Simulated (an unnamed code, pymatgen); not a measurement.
**What cell gives these lines?**

Radiation: neutrons of λ = 1.5402 Å. One phase. It contains Bi, Cu and Be.

Calculated pattern (pymatgen): kinematic powder neutron diffraction, constant wavelength, bound coherent scattering lengths of natural elements, Lorentz factor 1/(sin² θ cos θ), nuclear scattering alone, isotropic B of 1.01 Å² (Bi), 1.39 Å² (Cu) and 1.92 Å² (Be). Listed are lines of intensity 1 or more between 10° and 65°.

```csv
2θ (°),I
20.074,11.0
30.599,14.8
35.140,19.6
40.799,31.3
42.333,100.0
46.686,30.2
47.274,38.2
51.300,2.9
54.918,2.7
59.752,13.1
60.248,8.1
63.047,6.0
63.705,25.8
```

Q: What are the crystal system, the lattice parameters and the possible space groups?

A cell with hexagonal axes accounts for every line: 1/d² = 4(h² + hk + k²)/(3a²) + l²/c². Least squares over the listed lines gives 4/(3a²) = 0.051218 and 1/c² = 0.066184 Å⁻².

```
2θ (°)  1/d² obs  hkl  1/d² calc
20.074   0.05122  100    0.05122
30.599   0.11740  101    0.11740
35.140   0.15366  110    0.15365
40.799   0.20487  200    0.20487
42.333   0.21984  111    0.21984
46.686   0.26473  002    0.26474
47.274   0.27106  201    0.27106
51.300   0.31596  102    0.31595
54.918   0.35853  210    0.35852
59.752   0.41839  112    0.41839
60.248   0.42471  211    0.42471
63.047   0.46095  300    0.46096
63.705   0.46961  202    0.46961
```

Cell: a = 5.1022 Å, c = 3.8871 Å; volume 87.6 Å³.

In the true structure no condition holds for general hkl: the lattice is primitive. The space group sets no further condition on zones or rows. Absences alone leave P3, P-3, P312, P321, P3m1, P31m, P-31m, P-3m1, P6, P-6, P6/m, P622, P6mm, P-6m2, P-62m and P6/mmm; intensities must choose among them. The listed lines don't settle it: they also obey conditions that the true group lacks (for one, 00l: l=2n), since the lines that break them are weak, overlapped or out of range. Groups such as P6_3, P6_3/m and P6_322, each with conditions of its own, can't be excluded from this list.

The lines alone don't give the cell's content. In the model, 1 formula unit of BeCu4Bi fills the cell, 14.6 Å³ a site, density 8.95 g/cm³.

The structure behind the pattern is BeCu₄Bi in P-6m2 (no. 187):

```csv
site,atom,x,y,z
1a,Bi,0,0,0
3k,Cu,0.4950,0.9899,1/2
1e,Cu,2/3,1/3,0
1c,Be,1/3,2/3,0
```

A made-up structure: cell and coordinates come from a PBE relaxation of a made-up starting structure.

Run times and hardware (BeCu4Bi), all on 4 threads of Arm Neoverse V2, shared host:

| program | run | level | atoms | k-mesh | cutoff | wall time |
| --- | --- | --- | --- | --- | --- | --- |
| pymatgen | neutron powder pattern | – | – | – | – | 1.1 s |
| unnamed code | cell relaxation | PBE, spin-polarised | 6 | 6×6×7 | 420 eV | 37 s |

[Logs are printed without paths, hosts, clocks, repeated set-up lines and the standing remarks that a program may print on its own settings, such as how far it seeks lower states.]

[A formula made up here can match a known compound.]
